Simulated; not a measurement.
# CaO (001) on Pb(100): work function and capacitance, part 3 of 5

How does CaO (001) on Pb(100) act as a gate dielectric or work-function layer?

Plane-wave DFT, PBE-D3(BJ), built-in PAW.

So far, work function, upper face (eV): step 2 (the bare metal) 3.77; step 3 (6 atoms, units 1) 2.65.

## 6. Film on the metal, relaxed, 8 atoms, units 2

System of this step: 2 units of CaO (001) on Pb(100). The cell holds 8 atoms: 4 Pb, 2 Ca and 2 O. Cell: a = 3.401 Å, b = 3.401 Å, c = 30.228 Å, α = 90.0°, β = 90.0°, γ = 90.0°. Regions: metal, 4 atoms (4 Pb); film, 4 atoms (2 Ca and 2 O). Vacuum lies along c.

The next thickness, treated alike, to see whether the work function has settled and what the added layers screen.

input.yaml reads:

```yaml
crystal:
  lattice:
    - [3.40118362, 0.0, 0.0]
    - [0.0, 3.40118362, 0.0]
    - [0.0, 0.0, 30.2283923614]
  atoms:
    - { symbol: Pb, position: [0.5, 0.5, 0.2977333327] }
    - { symbol: Pb, position: [0.0, 0.0, 0.3815109974] }
    - { symbol: Pb, position: [0.5, 0.5, 0.4652886622] }
    - { symbol: Pb, position: [0.0, 0.0, 0.5490663269] }
    - { symbol: Ca, position: [0.5, 0.5, 0.6227057045] }
    - { symbol: O, position: [0.0, 0.0, 0.6227057045] }
    - { symbol: Ca, position: [0.0, 0.0, 0.7022666673] }
    - { symbol: O, position: [0.5, 0.5, 0.7022666673] }
kpoints:
  mp_grid: { grid: [10, 10, 1] }
hamiltonian:
  xc: pbe
  dispersion: d3bj
scf:
  occupations: { method: fermi_dirac, width: 0.1 }
  convergence: { dr2_threshold: 1.0e-09 }
efield:
  axis: 3
  dipole_correction: true
  ramp_position: 0.97
  ramp_width: 0.06
relax:
  f_tol: 0.01
  max_steps: 90
  constraints: [{ sites: [0, 1] }]
output:
  dos: { projected: true, e_range: [-8, 6] }
  bader: true
  write_potential: true
  write_density: true
  volumetric_format: npy
  elf: true
```

The run is started by

```sh
dft run input.yaml --threads 4 --pin off --max-ram 12288MiB --backend cpu --events-out ev --progress --plain --runs-dir out
```

Numbers of over 12 decimals in the logs are rounded to 6 here.

Output:

```text
[...]
Crystal: 8 atoms, lattice volume = 349.684 Å³
Basis set: ecut = 420 eV, 6849 PW (Γ), exchange–correlation on 48×48×432 points (8 copies of the dense FFT grid, shifted against one another)
Bands: 53, of which v1, the nominal top of the filled ones, is band 44 counted from 1 (43 counted from 0)
Symmetry: 8 space group operations
[...]
k-points: 21 of 100
[...]
SCF iter   1: F=—  HF=-52401.595501 eV  |F-HF|=—  |Δ(HF+E_count)|=         —  Δρ=3.98e-3  dr2=2.44e0  ethr=1.77e-3  p=0.151 e·Å  D=7.83e-2 V/Å  ΔV_dip=-2.37 eV  dr2_dipole=9.40e-1  V_vac-E_F(+/−)=1.55/3.92 eV  ⟨swp⟩=16.6  Hψ=6804  notcnv=0
[...]
SCF iter  11: F=-52401.513352 eV  HF=-52401.513352 eV  |F-HF|=7.28e-11  |Δ(HF+E_count)|=   1.55e-9  Δρ=2.15e-7  dr2=2.48e-10  ethr=1.14e-12  p=0.141 e·Å  D=7.29e-2 V/Å  ΔV_dip=-2.20 eV  dr2_dipole=6.26e-13  V_vac-E_F(+/−)=1.61/3.82 eV  ⟨swp⟩=10.6  Hψ=7301  notcnv=0
SCF 1 converged in 11 iterations: F = -52401.513352 eV  dr2 = 2.48e-10
[...]
relax step   1: F+E_penalty+E_count = -52401.51335220 eV  Δ(F+E_penalty+E_count) = +0.000e0 eV  max|allowed force component| = 2.766e0 eV/Å  Δτ_max = 0.0000 Å  (11 SCF iters, accepted)
[...]
SCF iter  12: F=-52401.950051 eV  HF=-52401.950051 eV  |F-HF|=0.00e0  |Δ(HF+E_count)|=   2.58e-9  Δρ=2.51e-7  dr2=3.17e-10  ethr=1.14e-12  p=0.143 e·Å  D=7.40e-2 V/Å  ΔV_dip=-2.24 eV  dr2_dipole=3.58e-12  V_vac-E_F(+/−)=1.57/3.81 eV  ⟨swp⟩=11.4  Hψ=7357  notcnv=0
SCF 2 converged in 12 iterations: F = -52401.950051 eV  dr2 = 3.17e-10
relax step   2: F+E_penalty+E_count = -52401.95005101 eV  Δ(F+E_penalty+E_count) = -4.367e-1 eV  max|allowed force component| = 6.142e-1 eV/Å  Δτ_max = 0.1913 Å  (12 SCF iters, accepted)
[...]
SCF iter  12: F=-52402.059942 eV  HF=-52402.059942 eV  |F-HF|=1.16e-10  |Δ(HF+E_count)|=  7.35e-10  Δρ=2.81e-7  dr2=3.40e-10  ethr=1.14e-12  p=0.108 e·Å  D=5.59e-2 V/Å  ΔV_dip=-1.69 eV  dr2_dipole=1.48e-11  V_vac-E_F(+/−)=2.12/3.82 eV  ⟨swp⟩=12.0  Hψ=7254  notcnv=0
SCF 3 converged in 12 iterations: F = -52402.059942 eV  dr2 = 3.40e-10
relax step   3: F+E_penalty+E_count = -52402.05994238 eV  Δ(F+E_penalty+E_count) = -1.099e-1 eV  max|allowed force component| = 3.245e-1 eV/Å  Δτ_max = 0.1937 Å  (12 SCF iters, accepted)
[...]
relax step   4: F+E_penalty+E_count = -52402.10661647 eV  Δ(F+E_penalty+E_count) = -4.667e-2 eV  max|allowed force component| = 7.374e-2 eV/Å  Δτ_max = 0.2000 Å  (11 SCF iters, accepted)
[...]
relax step   5: F+E_penalty+E_count = -52402.12528099 eV  Δ(F+E_penalty+E_count) = -1.866e-2 eV  max|allowed force component| = 3.677e-2 eV/Å  Δτ_max = 0.2000 Å  (12 SCF iters, accepted)
[...]
relax step   6: F+E_penalty+E_count = -52402.12761360 eV  Δ(F+E_penalty+E_count) = -2.333e-3 eV  max|allowed force component| = 1.716e-2 eV/Å  Δτ_max = 0.0892 Å  (11 SCF iters, accepted)
SCF iter   1: F=—  HF=-52402.128187 eV  |F-HF|=—  |Δ(HF+E_count)|=         —  Δρ=6.07e-4  dr2=3.25e-3  ethr=3.98e-5  p=0.092 e·Å  D=4.74e-2 V/Å  ΔV_dip=-1.43 eV  dr2_dipole=4.15e-5  V_vac-E_F(+/−)=2.36/3.79 eV  ⟨swp⟩=2.9  Hψ=2196  notcnv=0  defer=20
[...]
SCF iter   9: F=-52402.127695 eV  HF=-52402.127695 eV  |F-HF|=4.44e-10  |Δ(HF+E_count)|=  4.95e-10  Δρ=3.79e-7  dr2=5.40e-10  ethr=1.14e-12  p=0.091 e·Å  D=4.73e-2 V/Å  ΔV_dip=-1.43 eV  dr2_dipole=2.38e-10  V_vac-E_F(+/−)=2.36/3.79 eV  ⟨swp⟩=9.1  Hψ=7777  notcnv=0
SCF 7 converged in 9 iterations: F = -52402.127695 eV  dr2 = 5.40e-10
relax step   7: F+E_penalty+E_count = -52402.12769483 eV  Δ(F+E_penalty+E_count) = -8.123e-5 eV  max|allowed force component| = 4.778e-3 eV/Å  Δτ_max = 0.0147 Å  (9 SCF iters, accepted)
[...]
SCF converged after 9 iterations
Free energy (F): -52402.127695 eV
[...]
Internal energy: -52402.041392 eV  (E = F + TS)
E sigma→0 (E₀):  -52402.084543 eV
Entropy (-TS):   -0.086303 eV (-10.788 meV/atom)
Fermi energy:    3.786710 eV
Dipole field:    D = 0.047245 V/Å  (p = 0.091299 e·Å, saw-weighted, corrected)
Work function:   Φ+ = 2.3652 eV   Φ− = 3.7933 eV
[...]
--- Forces (eV/Å), atoms counted from 1 ---
  atom   1  Pb    -0.00000000     0.00000000     0.07204203
  atom   2  Pb    -0.00000000     0.00000000    -0.07046185
  atom   3  Pb    -0.00000000     0.00000000    -0.00149296
  atom   4  Pb    -0.00000000     0.00000000    -0.00196628
  atom   5  Ca    -0.00000000     0.00000000     0.00477770
  atom   6  O      0.00000000     0.00000000    -0.00194760
  atom   7  Ca    -0.00000000     0.00000000     0.00040252
  atom   8  O      0.00000000     0.00000000    -0.00133437
  max |Σ_I F_I| component: 1.92e-5 eV/Å
--- Band table (eV; the first three rows and the last of 21) ---
  k-point 0: bands = [... 40 lower, 2.1511, 3.2067, 5.0580, 5.6561, 6.1347, 6.6803, 6.7883, 6.7883, ... 5 higher]
  k-point 1: bands = [... 40 lower, 2.0429, 3.2255, 5.0538, 5.3576, 5.6478, 6.3815, 6.7151, 6.7990, ... 5 higher]
  k-point 2: bands = [... 40 lower, 1.7781, 2.7824, 3.6281, 4.3339, 5.2267, 5.6020, 6.4181, 6.9554, ... 5 higher]
  k-point 20: bands = [... 40 lower, 1.5260, 1.6854, 1.9020, 1.9020, 3.2834, 3.2834, 4.5960, 4.5960, ... 5 higher]
--- Relaxed structure (7 steps of the walk, 7 accepted, 0 SCFs on fresh bases) ---
  F+E_penalty+E_count = -52402.12769483 eV   max|allowed force component| = 4.778e-3 eV/Å
  atoms:
    - { symbol: Pb, position: [0.5, 0.5, 0.2977333327] }
    - { symbol: Pb, position: [0.0, 0.0, 0.3815109974] }
    - { symbol: Pb, position: [0.5, 0.5, 0.469022] }
    - { symbol: Pb, position: [0, 0.0, 0.553601] }
    - { symbol: Ca, position: [0.5, 0.5, 0.646988] }
    - { symbol: O, position: [0, 0.0, 0.649401] }
    - { symbol: Ca, position: [0, 0.0, 0.725420] }
    - { symbol: O, position: [0.5, 0.5, 0.724029] }
--- Bader charges: 8 sites ---
  site symbol  charge [e]  shift [e]
     0     Pb     -0.0050     0.0000
     1     Pb      0.0078     0.0000
     2     Pb      0.0032     0.0000
     3     Pb     -0.0401     0.0000
     4     Ca      1.4705     0.0006
     5      O     -1.4328     0.0006
     6     Ca      1.4898     0.0006
     7      O     -1.4933     0.0006
  estimated error of the sums over rays = 3.7e-4 e
```

It took 94 s on 4 threads of Arm Neoverse V1, shared host; peak memory 0.92 GiB.

Relaxation path:

| step | energy less that of the first step (eV) | largest force component (eV/Å) |
| --- | --- | --- |
| 1 | 0.0000 | 2.7661 |
| 2 | -0.4367 | 0.6142 |
| 3 | -0.5466 | 0.3245 |
| 4 | -0.5933 | 0.0737 |
| 5 | -0.6119 | 0.0368 |
| 6 | -0.6143 | 0.0172 |
| 7 | -0.6143 | 0.0048 |

Forces are held to the 8 operations that the run works with; a distortion that breaks them can't arise in this run.

The atoms that moved most (Å):

| atom | dx | dy | dz | length |
| --- | --- | --- | --- | --- |
| O6 | 0.000 | 0.000 | 0.807 | 0.807 |
| Ca5 | 0.000 | 0.000 | 0.734 | 0.734 |
| Ca7 | 0.000 | 0.000 | 0.700 | 0.700 |
| O8 | 0.000 | 0.000 | 0.658 | 0.658 |
| Pb4 | 0.000 | 0.000 | 0.137 | 0.137 |
| Pb3 | 0.000 | 0.000 | 0.113 | 0.113 |

Final coordinates:

```cif
data_structure
_symmetry_space_group_name_H-M 'P 1'
_symmetry_Int_Tables_number 1
_cell_length_a 3.4012
_cell_length_b 3.4012
_cell_length_c 30.2284
_cell_angle_alpha 90.000
_cell_angle_beta 90.000
_cell_angle_gamma 90.000
_cell_volume 349.68
loop_
_atom_site_label
_atom_site_type_symbol
_atom_site_fract_x
_atom_site_fract_y
_atom_site_fract_z
_atom_site_occupancy
Pb1 Pb 0.50000 0.50000 0.29773 1
Pb2 Pb 0.00000 0.00000 0.38151 1
Pb3 Pb 0.50000 0.50000 0.46902 1
Pb4 Pb 0.00000 0.00000 0.55360 1
Ca5 Ca 0.50000 0.50000 0.64699 1
O6 O 0.00000 0.00000 0.64940 1
Ca7 Ca 0.00000 0.00000 0.72542 1
O8 O 0.50000 0.50000 0.72403 1
```

This step gave:

```yaml
energy_at_zero_smearing: -52402.0845 eV
work_function_upper_face: 2.365 eV
work_function_lower_face: 3.793 eV
dipole_along_the_normal: 0.09130 e·Å
step_between_the_vacuum_levels: -1.428 eV
```

The density of states has structure finer than the step of the table below, so its rows give means over 0.5 eV, whole bins alone (the curve runs from -8 to 2 eV). Peaks (eV: height): -7.51: 4.10, -3.44: 9.43, -2.81: 12.8, -2.39: 19.6, -2.00: 7.46, -0.56: 5.11, 1.58: 4.76.

Density of states against energy, zero at the Fermi level; means over each step:

```
energy (eV)  density of states (states/eV a cell)
       -7.5                                  3.19
       -7.0                                  1.76
       -6.5                                 0.821
       -6.0                               0.00236
       -5.5                                     0
       -5.0                                     0
       -4.5                                     0
       -4.0                                 0.993
       -3.5                                  5.71
       -3.0                                  6.32
       -2.5                                  11.5
       -2.0                                  7.02
       -1.5                                  2.71
       -1.0                                  2.08
       -0.5                                  2.37
        0.0                                  1.99
        0.5                                  2.68
        1.0                                  3.09
        1.5                                  3.76
```

Projected DOS per atom over height of the atomic layer and energy from the Fermi level. Layers: Pb Pb Pb Pb CaO CaO from below.

Ten even steps from '0' (0.00 states/eV) to '9' (2.93 states/eV), each cell a mean:
```
222100
221200
312200
212200
111100
211200
111100
111100
222212
232249
011164
011142
000131
000000
000000
000000
000000
000000
000000
111100
222100
322200
```
Columns: height of the atomic layer (Å) from 9 to 21.9 (not evenly spaced); rows upwards: energy from the Fermi level (eV) from -7.95 to 1.95.

ELF in the ca plane at fractional y = 0.000, with atoms of Pb and O and Ca within 0.2 Å of it. It is the smooth field of the valence electrons, not physical close to the nuclei.

Ten even steps from '0' (0.00) to '9' (0.85), each cell a mean:
```
34300244211112344101431388788259999710000000
34433443211122234434431279997227997300000000
23444432212222233444431136664101321000000000
22333322222222223333321001110000000000000000
22222222222222222333321000000000000000000000
23333332222222223344431123432000000000000000
33444443211222234444431258885114764100000000
34311344211112234212431389998239999510000000
34200144211112343000341487478259999720000000
```
Columns run along c (16.0 Å, from fractional 0.34 to 0.86 of the cell), rows up along a (3.4 Å). Atoms in or near the plane, at fractional coordinates: Pb at (0.38, 0.00), Pb at (0.55, 0.00), O at (0.65, 0.00), Ca at (0.73, 0.00).

Electrostatic potential energy in the ca plane at fractional y = 0.000, with atoms of Pb and O and Ca within 0.2 Å of it. With pseudopotentials it is smooth inside the atoms' cores, unlike the true potential.

Values in eV, 5 rows by 16 columns, each cell a mean:
```
-31   1   6   5 -19 -33  -5  -1 -18  -3 -34  -8   5   6   7   7
 -6   5   5   5   1  -8   4   6   6   4  -2   3   6   7   7   7
  4   6   4   5   5   4   6   6   5   6   5   5   6   7   7   7
-15   4   6   6  -4 -18   2   6   4   3 -10   1   6   6   7   7
-31   0   7   5 -22 -30  -8  -6 -26  -5 -38 -11   5   6   7   7
```
Columns run along c (16.0 Å, from fractional 0.38 to 0.91 of the cell; values clipped at the 3rd and 97th percentile), rows up along a (3.4 Å). Atoms in or near the plane, at fractional coordinates: Pb at (0.55, 0.00), O at (0.65, 0.00), Ca at (0.73, 0.00).

Valence density in the ca plane at fractional y = 0.000, with atoms of Pb and O and Ca within 0.2 Å of it. It is the smooth field of the valence electrons, not physical close to the nuclei.

Ten steps, logarithmic in the rise over the least value, from '0' (0.00 × 1e0 e/Å³) to '9' (9.09 × 1e0 e/Å³), each cell a mean:
```
98531100111368986422478853478874100000000000
76421111111246765311356532256652000000000000
43211111111123443211123221123321000000000000
22111111111112221110111110011110000000000000
21111111111111221100011100011100000000000000
32211111111122332111112211111110000000000000
55321111111235554211234421134431000000000000
87531111111357886322467743368863100000000000
98631100111368997422589863479974100000000000
```
Columns run along c (16.0 Å, from fractional 0.38 to 0.91 of the cell), rows up along a (3.4 Å). Atoms in or near the plane, at fractional coordinates: Pb at (0.55, 0.00), O at (0.65, 0.00), Ca at (0.73, 0.00).

The relaxation took 7 steps and lowered the energy by 0.61 eV; the largest force on the free atoms ends at 0.0048 eV/Å.

The work function is now 2.37 eV, -1.40 eV from the bare metal.

## 7. Atoms held, 8 atoms, units 2, field 0.1 V/Å

input.yaml reads:

```yaml
crystal:
  lattice:
    - [3.40118362, 0.0, 0.0]
    - [0.0, 3.40118362, 0.0]
    - [0.0, 0.0, 30.2283923614]
  atoms:
    - { symbol: Pb, position: [0.5, 0.5, 0.2977333327] }
    - { symbol: Pb, position: [0.0, 0.0, 0.3815109974] }
    - { symbol: Pb, position: [0.5, 0.5, 0.4690216017] }
    - { symbol: Pb, position: [0.0, 0.0, 0.5536006639] }
    - { symbol: Ca, position: [0.5, 0.5, 0.6469883141] }
    - { symbol: O, position: [0.0, 0.0, 0.6494011946] }
    - { symbol: Ca, position: [0.0, 0.0, 0.7254199109] }
    - { symbol: O, position: [0.5, 0.5, 0.7240288645] }
kpoints:
  mp_grid: { grid: [10, 10, 1] }
hamiltonian:
  xc: pbe
  dispersion: d3bj
scf:
  occupations: { method: fermi_dirac, width: 0.1 }
  convergence: { dr2_threshold: 1.0e-10 }
efield:
  axis: 3
  dipole_correction: true
  ramp_position: 0.97
  ramp_width: 0.06
  amplitude: 0.1
output:
  write_potential: true
  write_density: true
  volumetric_format: npy
```

Output:

```text
[...]
Crystal: 8 atoms, lattice volume = 349.684 Å³
Basis set: ecut = 420 eV, 6849 PW (Γ)
Bands: 53, of which v1, the nominal top of the filled ones, is band 44 counted from 1 (43 counted from 0)
Symmetry: 8 space group operations
[...]
k-points: 21 of 100
[...]
k-point 0: bands = [... 40 lower, 2.2040, 3.1884, 5.2036, 5.6668, 6.1673, 6.7675, 6.7675, 6.8228, ... 5 higher]
  k-point 1: bands = [... 40 lower, 2.0963, 3.2068, 5.0779, 5.4852, 5.6428, 6.4072, 6.6288, 6.9249, ... 5 higher]
  k-point 2: bands = [... 40 lower, 1.8329, 2.7646, 3.6066, 4.3139, 5.2053, 5.7847, 6.4040, 6.8823, ... 5 higher]
  k-point 20: bands = [... 40 lower, 1.5618, 1.7461, 1.8915, 1.8915, 3.2637, 3.2637, 4.5752, 4.5752, ... 5 higher]
[key lines of the parts left out:]
SCF converged after 16 iterations
Free energy (F): -52402.141733 eV
Fermi energy:    3.765450 eV
Dipole field:    D = 0.097837 V/Å  (p = 0.189067 e·Å, saw-weighted, corrected)
```

Wall time 24 s (4 threads); peak memory 0.9 GiB.

The dipole is 0.189 e·Å.

## 8. Atoms held, 8 atoms, units 2, field -0.1 V/Å

input.yaml, as its differences from that of step 7:

```diff
@@ -27,3 +27,3 @@
   ramp_width: 0.06
-  amplitude: 0.1
+  amplitude: -0.1
 output:
```

Output:

```text
[...]
Crystal: 8 atoms, lattice volume = 349.684 Å³
Basis set: ecut = 420 eV, 6849 PW (Γ)
Bands: 53, of which v1, the nominal top of the filled ones, is band 44 counted from 1 (43 counted from 0)
Symmetry: 8 space group operations
[...]
k-points: 21 of 100
[...]
k-point 0: bands = [... 40 lower, 2.0983, 3.2216, 4.8729, 5.6544, 6.0999, 6.3443, 6.8060, 6.8060, ... 5 higher]
  k-point 1: bands = [... 40 lower, 1.9895, 3.2409, 4.9484, 5.2784, 5.6602, 6.3504, 6.4523, 6.7785, ... 5 higher]
  k-point 2: bands = [... 40 lower, 1.7834, 2.7973, 3.6464, 4.3503, 5.2289, 5.4168, 6.4272, 6.8242, ... 5 higher]
  k-point 20: bands = [... 40 lower, 1.4879, 1.6244, 1.9121, 1.9121, 3.3001, 3.3001, 4.6136, 4.6136, ... 5 higher]
[key lines of the parts left out:]
SCF converged after 17 iterations
Free energy (F): -52402.123485 eV
Fermi energy:    3.804875 eV
Dipole field:    D = -0.003500 V/Å  (p = -0.006763 e·Å, saw-weighted, corrected)
```

It took 25 s on 4 threads; peak memory 0.9 GiB.

The dipole is -0.00676 e·Å.

## 9. Film on the metal, relaxed, 10 atoms, units 3

System of this step: 3 units of CaO (001) on Pb(100). The cell holds 10 atoms: 4 Pb, 3 Ca and 3 O. Cell: a = 3.401 Å, b = 3.401 Å, c = 32.633 Å, α = 90.0°, β = 90.0°, γ = 90.0°. Regions: metal, 4 atoms (4 Pb); film, 6 atoms (3 Ca and 3 O). Vacuum lies along c.

The next thickness, treated alike, to see whether the work function has settled and what the added layers screen.

input.yaml reads:

```yaml
crystal:
  lattice:
    - [3.40118362, 0.0, 0.0]
    - [0.0, 3.40118362, 0.0]
    - [0.0, 0.0, 32.6333923614]
  atoms:
    - { symbol: Pb, position: [0.5, 0.5, 0.2757911252] }
    - { symbol: Pb, position: [0.0, 0.0, 0.3533945841] }
    - { symbol: Pb, position: [0.5, 0.5, 0.4309980429] }
    - { symbol: Pb, position: [0.0, 0.0, 0.5086015017] }
    - { symbol: Ca, position: [0.5, 0.5, 0.57681384] }
    - { symbol: O, position: [0.0, 0.0, 0.57681384] }
    - { symbol: Ca, position: [0.0, 0.0, 0.6505113574] }
    - { symbol: O, position: [0.5, 0.5, 0.6505113574] }
    - { symbol: Ca, position: [0.5, 0.5, 0.7242088748] }
    - { symbol: O, position: [0.0, 0.0, 0.7242088748] }
kpoints:
  mp_grid: { grid: [10, 10, 1] }
hamiltonian:
  xc: pbe
  dispersion: d3bj
scf:
  occupations: { method: fermi_dirac, width: 0.1 }
  convergence: { dr2_threshold: 1.0e-09 }
efield:
  axis: 3
  dipole_correction: true
  ramp_position: 0.97
  ramp_width: 0.06
relax:
  f_tol: 0.01
  max_steps: 90
  constraints: [{ sites: [0, 1] }]
output:
  write_potential: true
  write_density: true
  volumetric_format: npy
```

Output:

```text
[...]
Crystal: 10 atoms, lattice volume = 377.505 Å³
Basis set: ecut = 420 eV, 7401 PW (Γ), exchange–correlation on 48×48×450 points (8 copies of the dense FFT grid, shifted against one another)
Bands: 63, of which v1, the nominal top of the filled ones, is band 52 counted from 1 (51 counted from 0)
Symmetry: 8 space group operations
[...]
- { symbol: Pb, position: [0.500000, 0.500000, 0.434354] }
    - { symbol: Pb, position: [0, 0.0, 0.512846] }
    - { symbol: Ca, position: [0.500000, 0.500000, 0.599408] }
    - { symbol: O, position: [0, 0.0, 0.601177] }
    - { symbol: Ca, position: [0, 0.0, 0.672817] }
    - { symbol: O, position: [0.500000, 0.500000, 0.672636] }
    - { symbol: Ca, position: [0.500000, 0.500000, 0.745134] }
    - { symbol: O, position: [0, 0.0, 0.744833] }
[key lines of the parts left out:]
SCF converged after 9 iterations
Free energy (F): -54790.357589 eV
Fermi energy:    4.221832 eV
Dipole field:    D = 0.043290 V/Å  (p = 0.090312 e·Å, saw-weighted, corrected)
Work function:   Φ+ = 2.3834 eV   Φ− = 3.7958 eV
```

It took 2.1 min on 4 threads; peak memory 0.97 GiB; 8.1 min of CPU time.

Step by step:

```
step  energy less that of the first step (eV)  largest force component (eV/Å)
   1                                   0.0000                          2.7018
   2                                  -0.4513                          0.6527
   3                                  -0.5455                          0.2796
   4                                  -0.5817                          0.1545
   5                                  -0.5971                          0.0467
   6                                  -0.5984                          0.0116
   7                                  -0.5984                          0.0030
```

The run keeps the 8 symmetry operations that it works with, so distortions that break them were not tested.

The atoms that moved most (Å):

```
atom     dx     dy     dz  length
  O6  0.000  0.000  0.795   0.795
 Ca5  0.000  0.000  0.737   0.737
 Ca7  0.000  0.000  0.728   0.728
  O8  0.000  0.000  0.722   0.722
 Ca9  0.000  0.000  0.683   0.683
 O10  0.000  0.000  0.673   0.673
 Pb4  0.000  0.000  0.139   0.139
 Pb3  0.000  0.000  0.110   0.110
```

The relaxation took 7 steps and lowered the energy by 0.60 eV; the largest force on the free atoms ends at 0.0030 eV/Å.

The work function is now 2.38 eV, -1.38 eV from the bare metal.

(Continued in part 4 of 5.)

[Logs are printed without paths, hosts, clocks, repeated set-up lines and the standing remarks that a program may print on its own settings, such as how far it seeks lower states.]

[Hosts, paths, dates, database ids (printed as entryN), source tags and the programs' standing remarks are cut or masked in the printed files.]

[Maps of the electrostatic potential energy from the program leave out the sawtooth potential of an applied field or a dipole correction, so their vacuum need not be flat; planar profiles and work functions include it.]
